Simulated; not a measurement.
# h-BN/fluorographene heterobilayer (74 atoms): taking the cell apart, part 2 of 3

Aim: the interaction energy between the two parts of h-BN/fluorographene heterobilayer (74 atoms) and its distance dependence.

Kohn-Sham DFT, LDA, PAW (set soft_2), plane waves.

So far. Step 2 (Single point at the start): The r.m.s. force at the start is 0.50 eV/Å. Step 3 (Relaxation): The relaxation converged after 4 steps, 0.545 eV below its start, with a largest force component of 0.017 eV/Å.

## 4. Single point at the relaxed geometry

One more single point at the end of the walk gives the fuller output and checks the residual forces.

input.yaml

```yaml
crystal:
  lattice:
    - [9.0175, 0.0, 0.0]
    - [-4.50875, 7.80938, 0.0]
    - [0.0, 0.0, 22.15]
  atoms:
    - { symbol: B, position: [0.25643, 0.89773, 0.36093] }
    - { symbol: "N", position: [0.20513, 0.71823, 0.36095] }
    - { symbol: B, position: [0.33332, 0.66694, 0.36093] }
    - { symbol: "N", position: [0.28204, 0.48746, 0.36093] }
    - { symbol: B, position: [0.56409, 0.97461, 0.36088] }
    - { symbol: "N", position: [0.51282, 0.79514, 0.36096] }
    [... 62 atom lines left out ...]
    - { symbol: F, position: [0.34713, 0.68033, 0.49364] }
    - { symbol: F, position: [0.34701, 0.51361, 0.63787] }
    - { symbol: C, position: [0.34708, 0.18026, 0.55472] }
    - { symbol: C, position: [0.34706, 0.0136, 0.57684] }
    - { symbol: F, position: [0.34714, 0.18039, 0.49365] }
    - { symbol: F, position: [0.34702, 0.01355, 0.63787] }
kpoints:
  mp_grid: { grid: [3, 3, 1] }
hamiltonian:
  xc: lda
scf:
  occupations: { method: fermi_dirac, width: 0.05 }
output:
  forces: true
  populations: true
  dos:
    method: { smearing: { sigma: 0.08 } }
    de: 0.1
    projected:
      site_lists:
        B: [B]
        C: [C]
        F: [F]
        "N": ["N"]
        layer_1: [0, 1, 2, 3, 4, 5, 6, 7, 8, 9, 10, 11, 12, 13, 14, 15, 16, 17, 18, 19, 20, 21, 22, 23, 24, 25]
        layer_2: [26, 27, 28, 29, 30, 31, 32, 33, 34, 35, 36, 37, 38, 39, 40, 41, 42, 43, 44, 45, 46, 47, 48, 49, 50, 51, 52, 53, 54, 55, 56, 57, 58, 59, 60, 61, 62, 63, 64, 65, 66, 67, 68, 69, 70, 71, 72, 73]
  eigenvalues: true
  write_density: true
  write_potential: true
  volumetric_format: npy
  elf: true
```

Command:

```
> dft run input.yaml --threads 4 --pin off --max-ram 15872MiB --backend cpu --events-out ev --progress --plain --runs-dir out
```

Numbers of over 12 decimals in the logs are rounded to 6 here.

Log:

```text
[...]
Crystal: 74 atoms, lattice volume = 1559.827 Å³
Basis set: ecut = 420 eV, 30387 PW (Γ)
Bands: 258, of which v1, the nominal top of the filled ones, is band 184 counted from 1 (183 counted from 0)
Symmetry: 1 space group operations
[...]
k-points: 5 of 9 (time reversal used)
[...]
SCF iter   1: F=—  HF=-31699.432809 eV  |F-HF|=—  |Δ(HF+E_count)|=         —  Δρ=8.27e-3  dr2=9.26e-1  ethr=1.77e-3  ⟨swp⟩=7.6  Hψ=6110  notcnv=0  defer=290
[...]
SCF iter   9: F=-31699.109927 eV  HF=-31699.109927 eV  |F-HF|=2.84e-9  |Δ(HF+E_count)|=   3.08e-8  Δρ=1.04e-6  dr2=8.73e-9  ethr=2.72e-11  ⟨swp⟩=27.2  Hψ=12783  notcnv=0
SCF 1 converged in 9 iterations: F = -31699.109927 eV  dr2 = 8.73e-9
[...]
WARN: The output density's exchange-correlation potential varies sharply where the density is thin. Do not read a vacuum level from v_tot or v_xc, or from such a field of the output density. On a cell that repeats whose density bears no net charge and no dipole along the vacuum's axis use v_es (v_loc + v_h of the components); [...]
SCF converged after 9 iterations
Free energy (F): -31699.109927 eV
[...]
Internal energy: -31699.109926 eV  (E = F + TS)
E sigma→0 (E₀):  -31699.109927 eV
Entropy (-TS):   -0.000001 eV (-0.000 meV/atom)
Fermi energy:    -0.552579 eV
[...]
--- Forces (eV/Å), atoms counted from 1 ---
  atom   1  B     -0.00405048     0.00127895    -0.00001147
  atom   2  N     -0.00235856    -0.00061551    -0.00451212
  atom   3  B      0.00234209    -0.00019459    -0.00099675
  atom   4  N     -0.00106229    -0.00043831    -0.00411691
  atom   5  B      0.00110274     0.00224412    -0.00068563
  atom   6  N     -0.00057198    -0.00240493    -0.00390083
  atom   7  B      0.00062384    -0.00036750    -0.00035242
  atom   8  N      0.00327396    -0.00175123    -0.00294636
  atom   9  B      0.00098661    -0.00163074     0.00046653
  atom  10  N     -0.00159479     0.00173950    -0.00224111
  atom  11  B      0.00050688     0.00255553     0.00005235
  atom  12  N     -0.00046895    -0.00057432    -0.00303232
  atom  13  B     -0.00041423    -0.00014152    -0.00075106
  atom  14  N     -0.00127715    -0.00054300    -0.00246154
[...]
atom  73  F     -0.00030781    -0.00035957    -0.00110826
  atom  74  F     -0.00069194     0.00037807    -0.00065573
  max |Σ_I F_I| component: 2.56e-3 eV/Å
--- Band table (eV; the first three rows and the last of 5) ---
[...]
--- Löwdin populations: 74 sites ---
  site symbol       q [e]
     0      B      2.6127
     1      N      5.3249
     2      B      2.6130
[...]
73      F      7.2069
  spilling = 0.007376 (of n_electrons = 368.000000)
```

Run time: 2.7 min. Hardware: 4 threads of Arm Neoverse V1, shared host; peak memory 7 GiB; 11 min of CPU time.

The program notes that the exchange-correlation potential is rough where the density is thin.

Numbers from this run:

```
free energy                                      : -31699.1099 eV
free energy per atom                             : -428.3664 eV/atom
SCF cycles                                       : 9
r.m.s. force component                           : 0.00469 eV/Å
longest force                                    : 0.02058 eV/Å
Fermi energy                                     : -0.5526 eV
gap (highest filled to lowest empty level) : 1.282 eV
potential in mid-vacuum, over the Fermi level    : 5.425 eV
potential 4.5 Å over the upper face              : 5.407 eV
potential 4.5 Å under the lower face             : 5.441 eV
spilling of the projection                       : 0.007376
```

Löwdin charges by element (they lack the spilled electrons, 0.037 e an atom on average):

| element | coordination | atoms | mean charge (e) | spread | least | most |
| --- | --- | --- | --- | --- | --- | --- |
| B | all | 13 | 0.388 | 4.0e-4 | 0.387 | 0.388 |
| C | all | 24 | 0.283 | 0.0013 | 0.281 | 0.284 |
| F | all | 24 | -0.204 | 0.0029 | -0.207 | -0.201 |
| N | all | 13 | -0.325 | 1.0e-4 | -0.325 | -0.325 |

By region:

| region | atoms | mean length of the force (eV/Å) |
| --- | --- | --- |
| layer 1 | 26 | 0.003 |
| layer 2 | 48 | 0.008 |

Density of states as counts of states in windows of 1 eV (from the Fermi level), total and the larger projections:

| from (eV) | to (eV) | total | layer 2 | F p | layer 1 | C p | N p | B p |
| --- | --- | --- | --- | --- | --- | --- | --- | --- |
| -14 | -13 | 7.3 | 7.3 | 1.4 | 0.0 | 3.8 | 0.0 | 0.0 |
| -13 | -12 | 5.4 | 5.3 | 1.7 | 0.0 | 2.4 | 0.0 | 0.0 |
| -12 | -11 | 11.3 | 11.0 | 6.2 | 0.1 | 2.9 | 0.0 | 0.0 |
| -11 | -10 | 22.9 | 22.7 | 12.1 | 0.0 | 8.5 | 0.0 | 0.0 |
| -10 | -9 | 30.0 | 25.0 | 16.1 | 4.9 | 7.9 | 3.2 | 0.6 |
| -9 | -8 | 22.7 | 14.9 | 6.4 | 7.7 | 8.0 | 4.9 | 1.6 |
| -8 | -7 | 24.4 | 19.3 | 15.1 | 4.9 | 3.6 | 3.3 | 0.6 |
| -7 | -6 | 47.5 | 40.9 | 37.1 | 6.2 | 2.4 | 4.1 | 1.2 |
| -6 | -5 | 27.2 | 14.4 | 11.9 | 12.6 | 1.9 | 8.0 | 3.6 |
| -5 | -4 | 27.2 | 13.4 | 9.3 | 13.6 | 3.7 | 9.0 | 4.2 |
| -4 | -3 | 20.4 | 10.9 | 6.3 | 9.4 | 4.4 | 6.5 | 2.7 |
| -3 | -2 | 12.0 | 2.4 | 1.1 | 9.5 | 1.3 | 7.2 | 2.3 |
| -2 | -1 | 7.4 | 0.0 | 0.0 | 7.3 | 0.0 | 6.3 | 1.0 |
| -1 | 0 | 1.2 | 0.0 | 0.0 | 1.2 | 0.0 | 1.1 | 0.0 |
| 0 | 1 | 0.2 | 0.2 | 0.0 | 0.0 | 0.2 | 0.0 | 0.0 |
| 1 | 2 | 2.7 | 2.6 | 0.6 | 0.0 | 1.8 | 0.0 | 0.0 |
| 2 | 3 | 7.7 | 7.2 | 1.2 | 0.0 | 5.1 | 0.0 | 0.0 |
| 3 | 4 | 7.2 | 5.7 | 0.9 | 1.1 | 4.1 | 0.1 | 1.0 |
| 4 | 5 | 15.9 | 6.1 | 0.9 | 7.9 | 4.6 | 1.0 | 6.6 |

The curve was stored every 0.10 eV, coarse against its broadening of 0.08 eV, so these counts are rough.

Between -26 and -14 eV lie 53 more states.

The stored curve holds about 320 of the 368 electrons; the rest, give or take the few that broadening carries across the Fermi level, lie in deeper levels below its range.

The levels nearest the highest filled one (over half full), pooled over k-points and spins:

| level less the highest filled one (eV) | occupation |
| --- | --- |
| -0.465 | 2 |
| -0.465 | 2 |
| -0.332 | 2 |
| -0.332 | 2 |
| -0.332 | 2 |
| 0 | 2 |
| 1.28 | 0 |
| 1.78 | 0 |
| 1.78 | 0 |
| 1.78 | 0 |
| 2.38 | 0 |
| 2.38 | 0 |

Planar average of the electrostatic potential energy along the normal, with the Fermi level as zero, after a running mean with a triangular window 4 Å wide at its base:

| height (Å) | potential energy (eV) |
| --- | --- |
| 0.0 | 5.42 |
| 0.6 | 5.43 |
| 1.3 | 5.43 |
| 1.9 | 5.43 |
| 2.5 | 5.44 |
| 3.1 | 5.44 |
| 3.8 | 5.44 |
| 4.4 | 5.44 |
| 5.0 | 5.39 |
| 5.6 | 4.99 |
| 6.3 | 2.08 |
| 6.9 | -1.86 |
| 7.5 | -5.63 |
| 8.1 | -6.88 |
| 8.9 | -3.50 |
| 9.5 | -0.73 |
| 10.0 | 0.38 |
| 10.6 | -2.04 |
| 11.4 | -7.05 |
| 12.0 | -10.33 |
| 12.6 | -11.84 |
| 13.1 | -10.14 |
| 13.9 | -5.83 |
| 14.5 | -1.59 |
| 15.1 | 1.86 |
| 15.7 | 3.90 |
| 16.4 | 5.22 |
| 17.0 | 5.39 |
| 17.6 | 5.40 |
| 18.2 | 5.41 |
| 18.9 | 5.41 |
| 19.5 | 5.41 |
| 20.1 | 5.41 |
| 20.7 | 5.42 |
| 21.4 | 5.42 |
| 22.0 | 5.42 |

Electrostatic potential energy in the ca plane at fractional y = 0.026, with atoms of B and N and C and F within 0.2 Å of it. With pseudopotentials it is smooth inside the atoms' cores, unlike the true potential.

Ten even steps from '0' (-48 eV) to '9' (5 eV), each cell a mean:
```
99999999999889999995246215789999999999999999
99999999998657899999888765686689999999999999
99999999997102799999998720141138999999999999
99999999997102799999998610030028999999999999
99999999998536899999998741363369999999999999
99999999999778999999999877788899999999999999
99999999999657999999999888899999999999999999
99999999999657999999999888899999999999999999
99999999998546899999998888899999999999999999
99999999997304899998677657899999999999999999
99999999998435899983014003789999999999999999
99999999998657999971002001789999999999999999
99999999997102899995246214789999999999999999
99999999997001799999888765687689999999999999
99999999998325899999998720141138999999999999
99999999999878999999998610030028999999999999
99999999999989999999998741363369999999999999
99999999999989999999999877788899999999999999
99999999999878999999999888899999999999999999
99999999999647999999999888899999999999999999
99999999998657999999998888899999999999999999
99999999999878999998677657899999999999999999
99999999999989999982014003789999999999999999
99999999999999999971002001789999999999999999
```
Columns run along c (16.0 Å, from fractional 0.16 to 0.89 of the cell; values clipped at the 3rd and 97th percentile), rows up along a (9.0 Å). Atoms in or near the plane, at fractional coordinates: B at (0.36, 0.87), N at (0.36, 0.44), C at (0.55, 0.51), F at (0.49, 0.51), C at (0.58, 0.85), F at (0.64, 0.85), C at (0.55, 0.01), F at (0.49, 0.01), C at (0.58, 0.35), F at (0.64, 0.35).

ELF in the ca plane at fractional y = 0.026, with atoms of B and N and C and F within 0.2 Å of it. It is the smooth field of the valence electrons, not physical close to the nuclei.

Ten even steps from '0' (0.00) to '9' (0.91), each cell a mean:
```
00000000001121100169875688511321000000000000
00000000013333210036642699637885100000000000
00000000123212320000101564477886200000000000
00000000123112320000001441386687200000000000
00000000134555420000000475457886200000000000
00000000146787630000000255325663000000000000
00000000257887640000000011000100000000000000
00000000258999741000000000000000000000000000
00000000247998730012320132100000000000000000
00000000124434420058863466300000000000000000
00000000135665420178876346400000000000000000
00000000258999740178668214300000000000000000
00000001478757850169875688511321000000000000
00000002478516861026642699637885100000000000
00000001368778751000101564477886200000000000
00000000135666420000001441386687200000000000
00000000001222100000000475457886200000000000
00000000012333210000000255325663000000000000
00000000135676520000000011000100000000000000
00000001258999741000000000000000000000000000
00000000258999740012320132100000000000000000
00000000135676420058863466200000000000000000
00000000001121100178776346400000000000000000
00000000000000000278668214300000000000000000
```
Columns run along c (16.0 Å, from fractional 0.16 to 0.89 of the cell), rows up along a (9.0 Å). Atoms in or near the plane, at fractional coordinates: B at (0.36, 0.87), N at (0.36, 0.44), C at (0.55, 0.51), F at (0.49, 0.51), C at (0.58, 0.85), F at (0.64, 0.85), C at (0.55, 0.01), F at (0.49, 0.01), C at (0.58, 0.35), F at (0.64, 0.35).

The highest filled and lowest empty levels differ by 1.28 eV (on the run's k-points); a local or semilocal functional tends to put such gaps too low. Mean Löwdin charges: B +0.39, C +0.28, F -0.20, N -0.32 e (they miss 0.74 % of the electrons, so they add up to more than the cell's charge). Charges this small depend on the projection, at times even in sign. The largest share in the top eV of filled states is N p (89 % of the projected weight), and in the lowest eV of empty states C p (66 % of the projected weight). The potential stands 6.07 eV above the highest filled level over the upper face and 6.10 eV under the lower one, a reading of the ionisation potential at this level, but a rough one: there is no dipole correction, and the values are taken inside the vacuum, not at the faces.

## 5. The lower part alone

The lower part (layer 1) is solved alone, atoms held, in the same cell.

input.yaml

```yaml
crystal:
  lattice:
    - [9.0175, 0.0, 0.0]
    - [-4.50875, 7.80938, 0.0]
    - [0.0, 0.0, 22.15]
  atoms:
    - { symbol: B, position: [0.25643, 0.89773, 0.36093] }
    - { symbol: "N", position: [0.20513, 0.71823, 0.36095] }
    - { symbol: B, position: [0.33332, 0.66694, 0.36093] }
    - { symbol: "N", position: [0.28204, 0.48746, 0.36093] }
    - { symbol: B, position: [0.56409, 0.97461, 0.36088] }
    - { symbol: "N", position: [0.51282, 0.79514, 0.36096] }
    [... 14 atom lines left out ...]
    - { symbol: B, position: [0.79485, 0.28231, 0.36074] }
    - { symbol: "N", position: [0.74356, 0.10281, 0.3609] }
    - { symbol: B, position: [0.02564, 0.59003, 0.36084] }
    - { symbol: "N", position: [0.97433, 0.41051, 0.36082] }
    - { symbol: B, position: [0.10253, 0.35925, 0.36097] }
    - { symbol: "N", position: [0.05126, 0.17976, 0.36112] }
kpoints:
  mp_grid: { grid: [3, 3, 1] }
hamiltonian:
  xc: lda
scf:
  occupations: { method: fermi_dirac, width: 0.05 }
output:
  forces: true
  eigenvalues: true
  write_density: true
  write_potential: true
  volumetric_format: npy
```

Log:

```text
[...]
Crystal: 26 atoms, lattice volume = 1559.827 Å³
Basis set: ecut = 420 eV, 30387 PW (Γ)
Bands: 78, of which v1, the nominal top of the filled ones, is band 52 counted from 1 (51 counted from 0)
Symmetry: 1 space group operations
[...]
k-points: 5 of 9 (time reversal used)
[...]
SCF iter   1: F=—  HF=-6841.793630 eV  |F-HF|=—  |Δ(HF+E_count)|=         —  Δρ=3.74e-3  dr2=1.52e-1  ethr=1.77e-3  ⟨swp⟩=16.2  Hψ=3309  notcnv=0  defer=21
[...]
SCF iter   6: F=—  HF=-6841.762134 eV  |F-HF|=—  |Δ(HF+E_count)|=   7.12e-6  Δρ=5.79e-6  dr2=4.98e-7  ethr=3.57e-9  ⟨swp⟩=2.0  Hψ=540  notcnv=0  defer=101
SCF iter   7: F=-6841.762134 eV  HF=-6841.762134 eV  |F-HF|=8.32e-9  |Δ(HF+E_count)|=   4.82e-8  Δρ=1.23e-6  dr2=1.62e-8  ethr=9.62e-11  ⟨swp⟩=32.8  Hψ=4215  notcnv=0
SCF 1 converged in 7 iterations: F = -6841.762134 eV  dr2 = 1.62e-8
[...]
SCF converged after 7 iterations
Free energy (F): -6841.762134 eV
[...]
Internal energy: -6841.762134 eV  (E = F + TS)
E sigma→0 (E₀):  -6841.762134 eV
Fermi energy:    -2.229346 eV
[...]
Σ components = -6841.762134   (vs F -6841.762134, Δ=0.00e0)
--- Forces (eV/Å), atoms counted from 1 ---
  atom   1  B     -0.00871192    -0.00196443     0.00030060
  atom   2  N     -0.00193120     0.00145086    -0.00433460
  atom   3  B      0.00343584     0.00139209     0.00326228
  atom   4  N     -0.00336294    -0.00252324    -0.00247855
[...]
atom  26  N      0.00044619     0.00222269    -0.00426267
  max |Σ_I F_I| component: 8.28e-3 eV/Å
--- Band table (eV; the first three rows and the last of 5) ---
[...]
```

Wall time 29 s (4 threads); peak memory 2.5 GiB.

## 6. The upper part alone

The upper part (layer 2) is solved alone in the same way.

input.yaml, the sections that differ from step 5:

```yaml
crystal:
  lattice:
    - [9.0175, 0.0, 0.0]
    - [-4.50875, 7.80938, 0.0]
    - [0.0, 0.0, 22.15]
  atoms:
    - { symbol: C, position: [0.51372, 0.5136, 0.55475] }
    - { symbol: C, position: [0.51372, 0.34694, 0.57689] }
    - { symbol: F, position: [0.51392, 0.51371, 0.49367] }
    - { symbol: F, position: [0.51366, 0.34691, 0.63792] }
    - { symbol: C, position: [0.68039, 0.84697, 0.55467] }
    - { symbol: C, position: [0.68038, 0.6803, 0.57684] }
    [... 36 atom lines left out ...]
    - { symbol: F, position: [0.34713, 0.68033, 0.49364] }
    - { symbol: F, position: [0.34701, 0.51361, 0.63787] }
    - { symbol: C, position: [0.34708, 0.18026, 0.55472] }
    - { symbol: C, position: [0.34706, 0.0136, 0.57684] }
    - { symbol: F, position: [0.34714, 0.18039, 0.49365] }
    - { symbol: F, position: [0.34702, 0.01355, 0.63787] }
# kpoints, hamiltonian, scf, output: as in step 5
```

Log:

```text
[...]
Crystal: 48 atoms, lattice volume = 1559.827 Å³
Basis set: ecut = 420 eV, 30387 PW (Γ)
Bands: 180, of which v1, the nominal top of the filled ones, is band 132 counted from 1 (131 counted from 0)
Symmetry: 1 space group operations
[...]
k-points: 5 of 9 (time reversal used)
[...]
SCF iter   1: F=—  HF=-24857.051640 eV  |F-HF|=—  |Δ(HF+E_count)|=         —  Δρ=6.61e-3  dr2=4.11e-1  ethr=1.77e-3  ⟨swp⟩=7.2  Hψ=4231  notcnv=0  defer=126
[...]
SCF iter   7: F=—  HF=-24856.937682 eV  |F-HF|=—  |Δ(HF+E_count)|=   1.00e-6  Δρ=4.30e-6  dr2=1.04e-7  ethr=3.79e-11  ⟨swp⟩=28.6  Hψ=10422  notcnv=0
SCF iter   8: F=-24856.937682 eV  HF=-24856.937682 eV  |F-HF|=4.18e-9  |Δ(HF+E_count)|=   1.66e-8  Δρ=9.24e-7  dr2=1.05e-8  ethr=3.79e-11  ⟨swp⟩=11.8  Hψ=6678  notcnv=0
SCF 1 converged in 8 iterations: F = -24856.937682 eV  dr2 = 1.05e-8
[...]
SCF converged after 8 iterations
Free energy (F): -24856.937682 eV
[...]
Internal energy: -24856.937682 eV  (E = F + TS)
E sigma→0 (E₀):  -24856.937682 eV
Fermi energy:    -3.034922 eV
[...]
Σ components = -24856.937682   (vs F -24856.937682, Δ=0.00e0)
--- Forces (eV/Å), atoms counted from 1 ---
  atom   1  C      0.00570033     0.00800851    -0.04035004
  atom   2  C      0.00056223    -0.00150302    -0.00964687
  atom   3  F     -0.00606383    -0.00624192     0.04137049
  atom   4  F      0.00031814     0.00051675    -0.00133019
[...]
atom  48  F     -0.00171742     0.00154241     0.00061002
  max |Σ_I F_I| component: 1.12e-3 eV/Å
--- Band table (eV; the first three rows and the last of 5) ---
[...]
```

The job ended after 96 s (4 threads; peak memory 4.9 GiB).

The whole (-31699.110 eV) less the lower (-6841.762 eV) and the upper part (-24856.938 eV) leaves -0.410 eV.

## 7. Upper part moved by +0.3 Å

Moving the upper part rigidly maps the well in which it sits.

input.yaml

```yaml
crystal:
  lattice:
    - [9.0175, 0.0, 0.0]
    - [-4.50875, 7.80938, 0.0]
    - [0.0, 0.0, 22.15]
  atoms:
    - { symbol: B, position: [0.25643, 0.89773, 0.36093] }
    - { symbol: "N", position: [0.20513, 0.71823, 0.36095] }
    - { symbol: B, position: [0.33332, 0.66694, 0.36093] }
    - { symbol: "N", position: [0.28204, 0.48746, 0.36093] }
    - { symbol: B, position: [0.56409, 0.97461, 0.36088] }
    - { symbol: "N", position: [0.51282, 0.79514, 0.36096] }
    [... 62 atom lines left out ...]
    - { symbol: F, position: [0.34713, 0.68033, 0.50718] }
    - { symbol: F, position: [0.34701, 0.51361, 0.65141] }
    - { symbol: C, position: [0.34708, 0.18026, 0.56826] }
    - { symbol: C, position: [0.34706, 0.0136, 0.59038] }
    - { symbol: F, position: [0.34714, 0.18039, 0.50719] }
    - { symbol: F, position: [0.34702, 0.01355, 0.65141] }
kpoints:
  mp_grid: { grid: [3, 3, 1] }
hamiltonian:
  xc: lda
scf:
  occupations: { method: fermi_dirac, width: 0.05 }
output:
  forces: true
  eigenvalues: true
```

Log:

```text
[...]
Crystal: 74 atoms, lattice volume = 1559.827 Å³
Basis set: ecut = 420 eV, 30387 PW (Γ)
Bands: 258, of which v1, the nominal top of the filled ones, is band 184 counted from 1 (183 counted from 0)
Symmetry: 1 space group operations
[...]
k-points: 5 of 9 (time reversal used)
[...]
SCF iter   1: F=—  HF=-31699.320659 eV  |F-HF|=—  |Δ(HF+E_count)|=         —  Δρ=8.13e-3  dr2=8.44e-1  ethr=1.77e-3  ⟨swp⟩=7.8  Hψ=6291  notcnv=0  defer=288
[...]
SCF iter   9: F=-31699.036564 eV  HF=-31699.036564 eV  |F-HF|=4.23e-9  |Δ(HF+E_count)|=   5.92e-8  Δρ=8.89e-7  dr2=7.62e-9  ethr=2.72e-11  ⟨swp⟩=16.6  Hψ=5215  notcnv=0
SCF 1 converged in 9 iterations: F = -31699.036564 eV  dr2 = 7.62e-9
[...]
SCF converged after 9 iterations
Free energy (F): -31699.036564 eV
[...]
Internal energy: -31699.036563 eV  (E = F + TS)
E sigma→0 (E₀):  -31699.036563 eV
Entropy (-TS):   -0.000001 eV (-0.000 meV/atom)
Fermi energy:    -0.558570 eV
[...]
--- Forces (eV/Å), atoms counted from 1 ---
  atom   1  B     -0.00748110    -0.00129182     0.02338985
  atom   2  N     -0.00212834     0.00128045     0.00331664
  atom   3  B      0.00313448     0.00103494     0.02528435
  atom   4  N     -0.00300492    -0.00257238     0.00492427
  atom   5  B     -0.00380606     0.00399026     0.02222766
  atom   6  N     -0.00074798    -0.00408313     0.00430898
  atom   7  B      0.00090945    -0.00013311     0.01889628
  atom   8  N      0.00467148    -0.00393011     0.00522722
  atom   9  B      0.00421614     0.00221310     0.02309714
  atom  10  N      0.00081069    -0.00447856     0.01406028
  atom  11  B      0.00056495     0.00634699     0.02202117
  atom  12  N     -0.00639961    -0.00488181     0.01400779
  atom  13  B     -0.00114413     0.00064571     0.01777507
  atom  14  N     -0.00494320    -0.00071795     0.00545518
[...]
atom  73  F      0.00097551    -0.00070883    -0.01272460
  atom  74  F     -0.00133406     0.00111937     0.00065900
  max |Σ_I F_I| component: 3.61e-3 eV/Å
--- Band table (eV; the first three rows and the last of 5) ---
[...]
```

Elapsed: 84 s, on 4 threads; peak memory 6.5 GiB; 5.5 min of CPU time.

Upper part moved by +0.3 Å: the energy stands 0.0734 eV above that of the reference.

(Part 2 of 3 ends here.)

[Logs are printed without paths, hosts, clocks, repeated set-up lines and the standing remarks that a program may print on its own settings, such as how far it seeks lower states.]

[Hosts, paths, dates, database ids (printed as entryN), source tags and the programs' standing remarks are cut or masked in the printed files.]
